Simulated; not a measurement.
# HfSeS (2H monolayer (Janus)): band gap by G0W0 on PBE

How far does one-shot GW move the PBE gap of HfSeS (2H monolayer (Janus))?

Calculated with an electronic-structure code; PBE, then G0W0 on it, plane waves, PAW.

## Step 1: Starting point

The cell holds 3 atoms: 1 Hf, 1 S and 1 Se. Its edges and angles: a = 3.612 Å, b = 3.612 Å, c = 29.700 Å, α = 90.0°, β = 90.0°, γ = 120.0°. Vacuum lies along c.

The structure was relaxed with PBE. The runs that relaxed it are not among those shown. Spin-orbit coupling is left out unless a step names it. The default PAW set here is soft_2. Its files were made with PBE. The Coulomb interaction is cut off across the vacuum.

## Step 2: The PBE band structure

The cheap functional maps the bands first; the places of the edges decide which points the dearer methods must see.

This step: DFT, PBE, plane waves, PAW.

Input file input.yaml:

```yaml
crystal:
  lattice:
    - [3.6118095784, 0.0, 0.0]
    - [-1.8059047892, 3.1279188485, 0.0]
    - [0.0, 0.0, 29.7]
  atoms:
    - { symbol: Hf, position: [0.3333333333, 0.6666666667, 0.5039189621] }
    - { symbol: S, position: [0.6666666667, 0.3333333333, 0.5545646135] }
    - { symbol: Se, position: [0.6666666667, 0.3333333333, 0.4454353865] }
  periodic: [true, true, false]
kpoints:
  mp_grid: { grid: [6, 6, 1] }
  band_path:
    path:
      - [0, 0, 0]
      - [0.5, 0, 0]
      - [0.3333333333333, 0.3333333333333, 0]
      - [0, 0, 0]
    npoints: 10
hamiltonian:
  xc: pbe
scf:
  occupations: { method: fermi_dirac, width: 0.02 }
  n_extra_bands: 5
output:
  eigenvalues: true
  write_density: true
  write_potential: true
  elf: true
  volumetric_format: npy
```

Run with:

```sh
$ dft run input.yaml --threads 8 --pin off --max-ram 13824MiB --backend cpu --events-out ev --progress --plain --runs-dir out
```

Numbers of over 12 decimals in the logs are rounded to 6 here.

Log:

```text
scf.n_extra_bands = 5 over 24 filled bands (N_el = 48.0): the run solves 29 bands
Engine: dft, aarch64-unknown-linux-gnu
Pseudopotentials: kind: paw
Pseudopotential: Hf, paw, valence charge 26, recommended cutoff 420 eV (normal), Hf.paw
Pseudopotential: S, paw, valence charge 6, recommended cutoff 420 eV (normal), S.paw
Pseudopotential: Se, paw, valence charge 16, recommended cutoff 420 eV (normal), Se.paw
Functional definition: PBE
  parameter kappa = 0.804
  parameter beta = 0.066725
  exchange = pbe_x(kappa = kappa, mu = beta*pi^2/3)
  correlation = pbe_c(beta = beta)
Crystal: 3 atoms, lattice volume = 335.534 Å³
Basis set: ecut = 420 eV, 6435 PW (Γ)
Bands: 29, of which v1, the nominal top of the filled ones, is band 24 counted from 1 (23 counted from 0)
Symmetry: 6 space group operations
Space group: P3m1 (ITA 156), of the structure as read, at distance tolerance 6.9e-5 Å
k-points: 7 of 36 (time reversal used)
Non-local potential: Hf, projectors of the file, l = 0: 3, l = 1: 2, l = 2: 2, l = 3: 3
Non-local potential: S, projectors of the file, l = 0: 2, l = 1: 2, l = 2: 2
Non-local potential: Se, projectors of the file, l = 0: 2, l = 1: 2, l = 2: 3, l = 3: 1
PAW form: soft (Blöchl's): semilocal exchange-correlation on the pseudo side does not see the compensation charge
PAW one-centre angular grid: Hf, 590 points (default); XC on 64 Gauss nodes
PAW one-centre angular grid: S, 110 points (default); XC on 64 Gauss nodes
PAW one-centre angular grid: Se, 590 points (default); XC on 64 Gauss nodes
Initial density: superposition of atomic densities (neutral atoms: chi_scale 0, normalization atom), corrected by the library's trained network
Initial wavefunctions: pseudopotential atomic-orbital guess
Functional: x = pbe(κ = 0.804, μ = 0.219515), c = pbe(β = 0.066725)
SCF iter   1: F=—  HF=-22096.283901 eV  |F-HF|=—  |Δ(HF+E_count)|=         —  Δρ=1.83e-3  dr2=3.70e-2  ethr=1.77e-3  ⟨swp⟩=14.0  Hψ=1310  notcnv=0
preconditioner: auto → Resta (q_TF=auto, 1.973 Å⁻¹)  ε∞=1.9  [insulator: Δε(μ)=1.062 eV  Ē_g=11.841 eV  σ=0.020 eV  W_gap=1.00  n_scr=18 (ndim 8)  ℏωp=11.1 eV  f_vac=0.773  D(μ)=0.00/eV (n_scr^D=0)  ε∞_Penn≈1.9  vacuum switching on, ρ_ref=1.0e-2 e/Å³]
SCF iter   2: F=—  HF=-22096.299597 eV  |F-HF|=—  |Δ(HF+E_count)|=   1.57e-2  Δρ=2.07e-3  dr2=1.30e-1  ethr=7.70e-5  ⟨swp⟩=4.9  Hψ=547  notcnv=0  defer=6
SCF iter   3: F=—  HF=-22096.288569 eV  |F-HF|=—  |Δ(HF+E_count)|=   1.10e-2  Δρ=7.96e-4  dr2=3.13e-3  ethr=7.70e-5  ⟨swp⟩=3.7  Hψ=309  notcnv=0  defer=6
SCF iter   4: F=—  HF=-22096.290475 eV  |F-HF|=—  |Δ(HF+E_count)|=   1.91e-3  Δρ=3.74e-4  dr2=1.80e-3  ethr=6.53e-6  ⟨swp⟩=3.4  Hψ=472  notcnv=0  defer=6
SCF iter   5: F=—  HF=-22096.290215 eV  |F-HF|=—  |Δ(HF+E_count)|=   2.60e-4  Δρ=1.10e-4  dr2=4.95e-5  ethr=3.76e-6  ⟨swp⟩=2.6  Hψ=281  notcnv=0  defer=6
SCF iter   6: F=—  HF=-22096.290194 eV  |F-HF|=—  |Δ(HF+E_count)|=   2.02e-5  Δρ=4.66e-5  dr2=8.15e-6  ethr=1.03e-7  ⟨swp⟩=3.1  Hψ=426  notcnv=0  defer=6
SCF iter   7: F=—  HF=-22096.290201 eV  |F-HF|=—  |Δ(HF+E_count)|=   6.67e-6  Δρ=1.47e-5  dr2=1.54e-6  ethr=1.70e-8  ⟨swp⟩=3.0  Hψ=392  notcnv=0  defer=6
SCF iter   8: F=—  HF=-22096.290201 eV  |F-HF|=—  |Δ(HF+E_count)|=   1.53e-7  Δρ=5.75e-6  dr2=1.88e-7  ethr=3.22e-9  ⟨swp⟩=3.4  Hψ=398  notcnv=0  defer=6
SCF iter   9: F=-22096.290201 eV  HF=-22096.290201 eV  |F-HF|=7.57e-10  |Δ(HF+E_count)|=   4.56e-8  Δρ=1.34e-6  dr2=7.98e-9  ethr=2.08e-10  ⟨swp⟩=11.0  Hψ=818  notcnv=0
SCF 1 converged in 9 iterations: F = -22096.290201 eV  dr2 = 7.98e-9
  greatest PAW one-centre occupation: 1.000 electrons in one spin orbital (limit 2), on the Se atom at site 2 (counted from 0), in its partial waves of l = 2
NSCF: frozen V_eff on 31 k-points
WARN: The output density's exchange-correlation potential varies sharply where the density is thin. Do not read a vacuum level from v_tot or v_xc, or from such a field of the output density. On a cell that repeats whose density bears no net charge and no dipole along the vacuum's axis use v_es (v_loc + v_h of the components); under efield.dipole_correction with no amplitude use v_es + v_field, which holds any externa [...]
SCF converged after 9 iterations
Free energy (F): -22096.290201 eV
Harris-Foulkes:  -22096.290201 eV  (|F-HF|=7.57e-10)
Internal energy: -22096.290201 eV  (E = F + TS)
E sigma→0 (E₀):  -22096.290201 eV
Fermi energy:    -6.077145 eV
--- Per-component energies (eV) ---
  E_band       = -1312.381174
  E_kinetic    = 646.080065
  E_local      = -120636.297873  (includes V_loc(G=0)·N_el)
  E_nonlocal   = -1811.715300
  E_hartree    = 59650.237733
  E_xc         = -500.795706
  E_vxc        = -451.011814  (∫ρ·V_xc dr)
  E_paw        = -9437.845589  (= ΣΔE_a)
  E_vpaw       = 1640.082826  (= ΣTr[D̂ρ^β])
  E_aug_tail   = -0.000572  (compensation charges beyond the density's cutoff)
  E_ewald      = 49994.047040
  E_smearing   = -0.000000  (= −TS)
  E_closure    = 0.000000  (closes the sum)
  Σ components = -22096.290201   (vs F -22096.290201, Δ=0.00e0)
--- Band table (eV; the first three rows and the last of 7) ---
  k-point 0: bands = [... 20 lower, -8.1646, -6.9619, -6.5833, -6.5833, -3.9804, -2.4676, -2.4676, -2.3292, ... 1 higher]
  k-point 1: bands = [... 20 lower, -8.0901, -7.6680, -6.8753, -6.6885, -4.5701, -2.6706, -2.5046, -2.2704, ... 1 higher]
  k-point 2: bands = [... 20 lower, -8.9344, -8.2382, -6.9844, -6.8510, -5.4881, -2.3697, -2.2662, -1.6838, ... 1 higher]
  k-point 6: bands = [... 20 lower, -9.1562, -8.9633, -8.1812, -7.0395, -4.7233, -3.2627, -1.2034, -1.0668, ... 1 higher]
```

Elapsed: 2.9 s, on 8 threads of Arm Neoverse V1, shared host; peak memory 0.82 GiB.

Numbers from this step:

```yaml
filled_bands: 24
gap: 0.9805 eV
valence_top_at: k = (0.100, 0.100, 0.000)
conduction_bottom_at: k = (0.400, 0.000, 0.000)
least_direct_gap: 1.292 eV
cell_height: 29.70 Å
thickness_between_outer_atoms: 3.241 Å
ionisation_potential_top_face: 6.545 eV
electron_affinity_top_face: 5.564 eV
```

The gap is indirect, with the least direct gap 0.31 eV higher.

The electronic bands at the labelled points (eV, zero at the top of the highest nominally filled band):

| point | band 21 | band 22 | band 23 | band 24 | band 25 | band 26 | band 27 | band 28 |
| --- | --- | --- | --- | --- | --- | --- | --- | --- |
| Γ | -1.60 | -0.39 | -0.01 | -0.01 | 2.59 | 4.10 | 4.10 | 4.24 |
| halfway | -1.76 | -1.55 | -0.42 | -0.21 | 1.46 | 4.05 | 4.07 | 4.57 |
| M | -2.56 | -1.84 | -0.35 | -0.32 | 1.00 | 4.52 | 4.70 | 5.01 |
| halfway | -2.51 | -1.90 | -1.30 | -0.37 | 1.42 | 3.99 | 5.03 | 5.51 |
| K | -2.59 | -2.39 | -1.61 | -0.47 | 1.85 | 3.31 | 5.37 | 5.50 |
| halfway | -2.07 | -1.65 | -0.84 | -0.06 | 1.38 | 3.82 | 4.30 | 4.63 |
| Γ | -1.60 | -0.39 | -0.01 | -0.01 | 2.59 | 4.10 | 4.10 | 4.24 |

Electrostatic potential energy in the ca plane at fractional y = 0.333, with atoms of S and Se within 0.2 Å of it. With pseudopotentials it is smooth inside the atoms' cores, unlike the true potential.

Ten even steps from '0' (-31 eV) to '9' (0 eV), each cell a mean:
```
99999999999999999864357777765468999999999999
99999999999999999722324788720016999999999999
99999999999999999525642788600003899999999999
99999999999999999624532788600004899999999999
99999999999999999842225777741137999999999999
99999999999999999987677766777789999999999999
99999999999999999999887644578899999999999999
99999999999999999999987544578999999999999999
99999999999999999998887655678899999999999999
```
Columns run along c (16.0 Å, from fractional 0.21 to 0.74 of the cell; values clipped at the 3rd and 97th percentile), rows up along a (3.6 Å). Atoms in or near the plane, at fractional coordinates: S at (0.55, 0.67), Se at (0.45, 0.67).

Valence density in the ca plane at fractional y = 0.333, with atoms of S and Se within 0.2 Å of it. It is the smooth field of the valence electrons, not physical close to the nuclei.

Ten steps, logarithmic in the rise over the least value, from '0' (0 e/Å³) to '9' (29 e/Å³), each cell a mean:
```
00000000000000000012221111122221000000000000
00000000000000000136642111233332100000000000
00000000000000000258973111232232100000000000
00000000000000000248963111233232100000000000
00000000000000000124432111123321000000000000
00000000000000000011211111111110000000000000
00000000000000000000011111110000000000000000
00000000000000000000000112100000000000000000
00000000000000000001111111111100000000000000
```
Columns run along c (16.0 Å, from fractional 0.21 to 0.74 of the cell), rows up along a (3.6 Å). Atoms in or near the plane, at fractional coordinates: S at (0.55, 0.67), Se at (0.45, 0.67).

## Step 3: One-shot GW

G0W0 replaces the xc potential by the self-energy, built once from these orbitals. Only a window of levels is corrected, while the sums run over the empty bands that the input names.

This step: G0W0 on PBE, plane waves, PAW.

input.yaml, the sections that differ from step 2:

```yaml
kpoints:
  mp_grid: { grid: [6, 6, 1] }
scf:
  occupations: { method: fixed }
  convergence: { dr2_threshold: 1.0e-10 }
gw:
  n_empty_bands: 446
  ecut_chi: 70.0
  qp_bands: [v2, c2]
  qp_kpoints: band_edges
  screening: { model: contour_deformation }
# crystal, hamiltonian: as in step 2
# output: removed
```

Log:

```text
[...]
Crystal: 3 atoms, lattice volume = 335.534 Å³
Basis set: ecut = 420 eV, 6435 PW (Γ)
Bands: 29, of which v1, the nominal top of the filled ones, is band 24 counted from 1 (23 counted from 0)
Symmetry: 6 space group operations
[...]
k-points: 7 of 36 (time reversal used)
[...]
SCF iter   1: F=—  HF=-22096.283075 eV  |F-HF|=—  |Δ(HF+E_count)|=         —  Δρ=1.83e-3  dr2=3.60e-2  ethr=1.77e-3  ⟨swp⟩=6.9  Hψ=905  notcnv=0  defer=19
[...]
SCF iter  13: F=-22096.290201 eV  HF=-22096.290201 eV  |F-HF|=9.09e-11  |Δ(HF+E_count)|=  6.55e-11  Δρ=3.45e-8  dr2=2.15e-11  ethr=1.00e-12  ⟨swp⟩=2.0  Hψ=450  notcnv=0
SCF 1 converged in 13 iterations: F = -22096.290201 eV  dr2 = 2.15e-11
[...]
NSCF: frozen V_eff on 7 k-points
G₀W₀ screening: q 1/7
[... further progress lines ...]
SCF converged after 13 iterations
Free energy (F): -22096.290201 eV
[...]
Internal energy: -22096.290201 eV  (E = F + TS)
E sigma→0 (E₀):  -22096.290201 eV
Fermi energy:    -6.583236 eV
[...]
--- Band table (eV; the first three rows and the last of 7) ---
  k-point 0: bands = [... 20 lower, -8.1646, -6.9619, -6.5832, -6.5832, -3.9804, -2.4675, -2.4675, -2.3292, ... 1 higher]
  k-point 1: bands = [... 20 lower, -8.0900, -7.6680, -6.8753, -6.6885, -4.5701, -2.6706, -2.5046, -2.2703, ... 1 higher]
  k-point 2: bands = [... 20 lower, -8.9344, -8.2382, -6.9843, -6.8509, -5.4880, -2.3697, -2.2662, -1.6838, ... 1 higher]
  k-point 6: bands = [... 20 lower, -9.1562, -8.9633, -8.1812, -7.0394, -4.7232, -3.2627, -1.2033, -1.0668, ... 1 higher]
--- G₀W₀: contour deformation, 7 samples at zero and on the imaginary axis and 2 off it, 36 q-points, 446 empty bands' worth ---
  eigenvalues of the whole cell's RPA ε∞ on this k-mesh (on a slab, of 1 + 4πα/V) = 1.1706, 3.1414, 3.1414; static W/v taken at q = 0 is 0.521186
  gw.qp_kpoints: band_edges: 7 of 7 stored k-points solved, in 1 pass; an edge of the gap read off the rows below is read off those points alone
    ik  band        ε_KS         Σx   Σc(E_QP)       V_xc       Z   E_QP_lin       E_QP  E_QP is
     0    23     -6.5832   -17.8530     1.4164   -16.0014  0.7046    -7.0315    -7.0184  root
     0    24     -6.5832   -17.8530     1.4164   -16.0014  0.7046    -7.0315    -7.0184  root
     0    25     -3.9804    -9.8694    -4.5241   -14.9803  0.6881    -3.3710    -3.3936  root
     0    26     -2.4675   -11.7826    -4.0078   -16.4918  0.7257    -1.7100    -1.7661  root
     1    23     -6.8753   -17.6429     1.5321   -15.6467  0.6981    -7.3557    -7.3393  root
     1    24     -6.6885   -17.3434     2.0583   -14.7003  0.6990    -7.3018    -7.2733  root
     1    25     -4.5701   -10.1098    -4.3258   -15.0068  0.6889    -3.9701    -3.9988  root
     1    26     -2.6706   -10.5337    -4.0938   -15.2896  0.7172    -1.9711    -2.0084  root
     2    23     -6.9843   -17.7134     1.7660   -15.4391  0.6959    -7.5139    -7.4926  root
     2    24     -6.8509   -17.5672     2.1540   -14.8382  0.6914    -7.4539    -7.4259  root
     2    25     -5.4880    -9.4426    -3.8901   -13.8458  0.7151    -4.9561    -4.9749  root
     2    26     -2.3697   -11.4868    -5.0125   -17.2322  0.7030    -1.5782    -1.6367  root
     3    23     -6.9176   -17.8214     1.8740   -15.4242  0.6982    -7.4625    -7.4408  root
     3    24     -6.8923   -17.8016     2.1787   -15.0611  0.6891    -7.4807    -7.4541  root
     3    25     -5.5678    -9.3342    -3.6023   -13.3813  0.7168    -5.1099    -5.1230  root
     3    26     -2.0468   -11.9955    -5.4754   -18.2121  0.6858    -1.2329    -1.3056  root
     4    23     -7.4091   -17.3611     1.9641   -14.8750  0.6792    -7.9606    -7.9312  root
     4    24     -6.6285   -17.6431     2.0312   -15.0475  0.6985    -7.2184    -7.1929  root
     4    25     -5.1886   -10.0300    -4.0748   -14.6685  0.7078    -4.6000    -4.6249  root
     4    26     -2.7448   -10.2539    -4.4400   -15.3553  0.7184    -2.0485    -2.0835  root
     5    23     -7.8132   -16.9771     2.1537   -14.2968  0.6501    -8.3577    -8.3398  root
     5    24     -6.8828   -17.8937     2.1732   -15.1649  0.6894    -7.4641    -7.4384  root
     5    25     -5.2388    -9.9878    -3.9216   -14.4346  0.7099    -4.6930    -4.7136  root
     5    26     -2.4414   -10.8196    -5.2524   -16.7660  0.7161    -1.6865    -1.7473  root
     6    23     -8.1812   -17.4238     2.6239   -14.2003  0.6500    -8.7591    -8.7809  root
     6    24     -7.0394   -18.1125     2.2396   -15.3321  0.6832    -7.6063    -7.5803  root
     6    25     -4.7232   -10.1859    -4.3187   -15.0613  0.6935    -4.1371    -4.1664  root
     6    26     -3.2627   -10.0416    -5.1583   -15.8828  0.7632    -2.5261    -2.5797  root
```

The job ended after 2.7 min (8 threads; peak memory 7.3 GiB; 21 min of CPU time).

This step gave:

- bands summed: 470
- plane waves in the screening matrix: 479
- q-points in the mesh: 36
- G0W0 gap on the mesh: 1.895 eV
- k of the valence top: 0, 0, 0
- k of the conduction bottom: 0, -0.5, 0
- starting gap on the mesh: 1.015 eV
- Z at the valence top: 0.7046
- Z at the conduction bottom: 0.7168
- least direct G0W0 gap on the computed points: 2.318 eV

The gap on the mesh goes from 1.02 eV to 1.90 eV, a correction of +0.88 eV. Between the two edge states, bare exchange in place of the xc potential would open the gap by 5.90 eV, and correlation takes back 5.02 eV. The start differs from the 0.98 eV found before because this mesh misses an edge.

(Part 1 of 2 ends here.)

[Paths, hosts, dates, memory and timing lines, banners, echoed tables and standing remarks are left out of the program output.]

[Logs are printed without paths, hosts, clocks, repeated set-up lines and the standing remarks that a program may print on its own settings, such as how far it seeks lower states.]

[Runs of the session that timed out or met a known fault of the program may be left out.]

[Cells called generated may have been cut or substituted from an entry of the Crystallography Open Database or the Materials Project.]

[Hosts, paths, dates, database ids (printed as entryN), source tags and the programs' standing remarks are cut or masked in the printed files.]
